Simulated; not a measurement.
# Simulated STM of antimonene, 3 layers, AA', part 3 of 3

Wanted: filled- and empty-state images of antimonene, 3 layers, AA'.

Plane-wave DFT, r2SCAN-D4, built-in PAW (the session's first sound run).

So far. Step 2 (Relaxing the slab): The lattice constant a goes from 4.120 to 4.082 Å.

## Step 3: Band densities for the images (continued)

Level of this step: plane-wave DFT, r2SCAN-D4, built-in PAW; Tersoff-Hamann images.

Band density in the ca plane at fractional y = 0.333, with atoms of Sb within 0.2 Å of it.

Ten steps, logarithmic in the rise over the least value, from '0' (0.00 Å⁻³) to '9' (0.18 Å⁻³), each cell a mean:
```
54323345678888888754446788888877654321000000
43222234567887899875467998788876543210000000
32211223567878889976568998877875432110000000
32111123467869989986568988987775432110000000
32211233567877889976568998878875432110000000
43222345567888899865457898888876543211000000
54333456678888888654346788888877654321000000
65433467778887766543234567778887765421000000
76434567887776654332223445677788776431000000
76433567887777654432223455677788776431000000
65433456778887776543334567788877765421000000
```
Columns run along c (16.0 Å, from fractional 0.36 to 0.89 of the cell), rows up along a (4.1 Å). Atoms in or near the plane, at fractional coordinates: Sb at (0.53, 0.67), Sb at (0.67, 0.67).

Over the biases and setpoints the corrugation runs from 0.086 to 0.49 Å.

## Step 4: A changed input

A run with a changed input: it repeats the earlier run that gave the images with kpoints.mp_grid.grid from [18, 18, 1] to [4, 4, 1]; its output block differs too.

input.yaml

```yaml
crystal:
  lattice:
    - [4.0820186975, 0.0, 0.0]
    - [-2.0410093488, 3.5351318908, 0.0]
    - [0.0, 0.0, 30.5611992527]
  atoms:
    - { symbol: Sb, position: [0.6666666667, 0.3333333333, 0.2781304467] }
    - { symbol: Sb, position: [0.3333333333, 0.6666666667, 0.3311218135] }
    - { symbol: Sb, position: [0.3333333333, 0.6666666667, 0.4734903348] }
    - { symbol: Sb, position: [0.6666666667, 0.3333333333, 0.5265096652] }
    - { symbol: Sb, position: [0.6666666667, 0.3333333333, 0.6688781865] }
    - { symbol: Sb, position: [0.3333333333, 0.6666666667, 0.7218695533] }
kpoints:
  mp_grid: { grid: [4, 4, 1] }
hamiltonian:
  xc: r2scan
  dispersion: d4
scf:
  occupations: { method: fermi_dirac, width: 0.05 }
  convergence: { dr2_threshold: 1.0e-09 }
  n_extra_bands: 13
efield:
  axis: 3
  dipole_correction: true
  ramp_position: 0.97
  ramp_width: 0.06
output:
  band_densities: [{ e_range: [-2.0, 0] }, { e_range: [0, 2.0] }]
  write_potential: true
  write_density: true
  volumetric_format: npy
```

Run with:

```
$ dft run input.yaml --threads 4 --pin off --max-ram 6144MiB --backend cpu --events-out ev --progress --plain --runs-dir out
```

Numbers of over 12 decimals in the logs are rounded to 6 here.

The program printed:

```text
[...]
Crystal: 6 atoms, lattice volume = 441.013 Å³
Basis set: ecut = 500 eV, 11265 PW (Γ), exchange–correlation on 120×120×900 points (64 copies of the dense FFT grid, shifted against one another)
Bands: 58, of which v1, the nominal top of the filled ones, is band 45 counted from 1 (44 counted from 0)
Symmetry: 6 space group operations
k-points: 4 of 16 (time reversal used)
[...]
SCF iter   1: F=—  HF=-38994.515143 eV  |F-HF|=—  |Δ(HF+E_count)|=         —  Δρ=3.63e-3  dr2=3.58e-2  dr2_τ=1.15e-2  ethr=1.77e-3  p=0.000 e·Å  D=5.90e-14 V/Å  ΔV_dip=-0.00 eV  dr2_dipole=1.23e-8  V_vac-E_F(+/−)=4.48/4.48 eV  ⟨swp⟩=9.8  Hψ=1087  notcnv=0  defer=5
[...]
SCF iter  11: F=-38994.557600 eV  HF=-38994.557600 eV  |F-HF|=7.20e-10  |Δ(HF+E_count)|=   4.05e-9  Δρ=2.25e-7  dr2=6.77e-10  dr2_τ=1.38e-11  ethr=1.11e-12  p=0.000 e·Å  D=9.67e-7 V/Å  ΔV_dip=-0.00 eV  dr2_dipole=9.47e-11  V_vac-E_F(+/−)=4.33/4.33 eV  ⟨swp⟩=12.2  Hψ=923  notcnv=0
SCF 1 converged in 11 iterations: F = -38994.557600 eV  dr2 = 6.77e-10
[...]
SCF converged after 11 iterations
Free energy (F): -38994.557600 eV
[...]
Internal energy: -38994.557599 eV  (E = F + TS)
E sigma→0 (E₀):  -38994.557599 eV
Entropy (-TS):   -0.000001 eV (-0.000 meV/atom)
Fermi energy:    1.522335 eV
Dipole field:    D = -0.000008 V/Å  (p = -0.000019 e·Å, saw-weighted, corrected)
Work function:   Φ+ = 4.3311 eV   Φ− = 4.3308 eV
[...]
--- Band table (eV) ---
  k-point 0: bands = [... 41 lower, 0.8043, 0.8234, 0.8234, 0.8349, 2.7206, 2.9802, 3.1634, 3.7895, ... 9 higher]
  k-point 1: bands = [... 41 lower, -0.2025, -0.1803, 0.2613, 0.6998, 2.2218, 2.4509, 2.7125, 4.4731, ... 9 higher]
  k-point 2: bands = [... 41 lower, -0.8773, -0.8580, -0.7177, -0.4656, 2.5247, 2.7314, 2.9252, 3.0285, ... 9 higher]
  k-point 3: bands = [... 41 lower, -1.6785, -0.5631, -0.2898, -0.0377, 2.8072, 3.0338, 3.2585, 3.4177, ... 9 higher]
--- Band densities, each state counted as filled ---
  window                                       electrons  max residual (eV)  cut levels
  e_range: [-2, 0]                              7.500000             3.7e-6           0
  e_range: [0, 2]                               7.125000             3.5e-4           0
```

Run time: 11 s. Hardware: 4 threads of Arm Neoverse V1, shared host; peak memory 1.4 GiB; 38 s of CPU time.

```
                                    quantity  this run  earlier run  difference
                decay constant at -2 V (Å⁻¹)     1.258        1.253      0.0047
corrugation at -2 V, setpoint from 3.5 Å (Å)    0.4739       0.4514       0.022
                decay constant at +2 V (Å⁻¹)     1.023        1.004       0.019
corrugation at +2 V, setpoint from 3.5 Å (Å)    0.1500      0.08637       0.064
```

What moves beyond 0.01 in its unit (for the dipole 0.5 % and 5e-5 e·Å, for corrugations under 0.1 Å a tenth of their size): corrugation at +2 V, setpoint from 3.5 Å (+0.0637 Å), corrugation at -2 V, setpoint from 3.5 Å (+0.0224 Å) and decay constant at +2 V (+0.0191 Å⁻¹).

The change shows in the results, which are not taken further.

## Step 5: A changed input

An input spoilt on purpose, to show how the run answers: it repeats the earlier run that gave the images with efield.ramp_width from 0.06 to 0.9, and scf.max_iter set to 75; its output block differs too.

Changes to input.yaml since step 4:

```diff
@@ -13,3 +13,3 @@
 kpoints:
-  mp_grid: { grid: [4, 4, 1] }
+  mp_grid: { grid: [18, 18, 1] }
 hamiltonian:
@@ -21,2 +21,3 @@
   n_extra_bands: 13
+  max_iter: 75
 efield:
@@ -25,3 +26,3 @@
   ramp_position: 0.97
-  ramp_width: 0.06
+  ramp_width: 0.9
 output:
```

The program printed:

```text
scf.n_extra_bands = 13 over 45 filled bands (N_el = 90.0): the run solves 58 bands
Engine: dft, aarch64-unknown-linux-gnu
Pseudopotentials: kind: paw
Pseudopotential: Sb, paw, valence charge 15, recommended cutoff 500 eV (meta_gga), Sb.paw
Functional definition: r2SCAN
  parameter k0 = 0.174
  parameter k1 = 0.065
  parameter a1 = 4.9479
  exchange = r2scan_x(k0 = k0, k1 = k1, a1 = a1)
  correlation = r2scan_c
Crystal: 6 atoms, lattice volume = 441.013 Å³
Basis set: ecut = 500 eV, 11265 PW (Γ), exchange–correlation on 120×120×900 points (64 copies of the dense FFT grid, shifted against one another)
Bands: 58, of which v1, the nominal top of the filled ones, is band 45 counted from 1 (44 counted from 0)
Symmetry: 6 space group operations
k-points: 37 of 324 (time reversal used)
Non-local potential: Sb, projectors of the file, l = 0: 2, l = 1: 2, l = 2: 2, l = 3: 2
PAW form: soft (Blöchl's): semilocal exchange-correlation on the pseudo side does not see the compensation charge
PAW frozen core: Sb, regenerated for the run's functional (the file was generated under x = pbe(κ = 0.804, μ = 0.219515), c = pbe(β = 0.066725))
PAW one-centre angular grid: Sb, 590 points (default); XC on 160 Gauss nodes
Initial density: superposition of atomic densities (neutral atoms: chi_scale 0, normalization atom), corrected by the library's trained network
Initial wavefunctions: pseudopotential atomic-orbital guess
Functional: x = r2scan, c = r2scan; τ floored in thin density (d = 2e-4 eV/Å³)
Error: efield: ion 0 (Sb) at fractional coordinate 0.2781 along the field axis lies inside the sawtooth ramp with 2 of the planes that the density is read on at each end, [0.9611, 0.8789] — the ramp must sit in vacuum (an ion there feels the fictitious reversed slope); set or move the ramp (efield.ramp_position / ramp_width) or move the geometry
```

Run time: 0.39 s. Hardware: 4 threads; peak memory 0.73 GiB.

The program refused the input before any cycle.

The program's message: “Error: efield: ion 0 (Sb) at fractional coordinate 0.2781 along the field axis lies inside the sawtooth ramp with 2 of the planes that the density is read on at each end, [0.9611, 0.8789] — the ramp m …”

The fault put into the input: a ramp so wide that it reaches the atoms.

## Step 6: What came out

* filled states, sample bias -0.8 V, setpoint the mean density at 3.5 Å: corrugation 0.31 Å, highest over Sb
* filled states, sample bias -2 V, setpoint the mean density at 3.5 Å: corrugation 0.45 Å, highest over Sb
* filled states, sample bias -3 V, setpoint the mean density at 3.5 Å: corrugation 0.49 Å, highest over Sb
* empty states, sample bias +0.8 V, setpoint the mean density at 3.5 Å: corrugation 0.10 Å, highest 2.4 Å off the nearest upper atom (Sb)
* empty states, sample bias +2 V, setpoint the mean density at 3.5 Å: corrugation 0.086 Å, highest 2.4 Å off the nearest upper atom (Sb)
* empty states, sample bias +3 V, setpoint the mean density at 3.5 Å: corrugation 0.10 Å, highest over Sb

The bright spots lie over Sb in the filled states and over a site between the upper atoms or, by bias and height, over Sb in the empty states, with corrugations from 0.086 to 0.49 Å. Atoms moved by up to 1.3 Å in the relaxation, so the end structure is to be read from its coordinates and not from the name. Between 3 and 5 Å the density falls as exp(−2κz) with κ from 0.94 to 1.28 Å⁻¹, so the current drops by a factor of 6.5 to 13 per ångström. Biases count from the Fermi level of the run, which lies in the gap, so windows that don't reach a band edge give no image. The Tersoff-Hamann model takes an s-wave tip and leaves out forces between tip and sample. Spin-orbit coupling is left out, which matters for the bands of elements this heavy.

[Logs are printed without paths, hosts, clocks, repeated set-up lines and the standing remarks that a program may print on its own settings, such as how far it seeks lower states.]

[Hosts, paths, dates, database ids (printed as entryN), source tags and the programs' standing remarks are cut or masked in the printed files.]
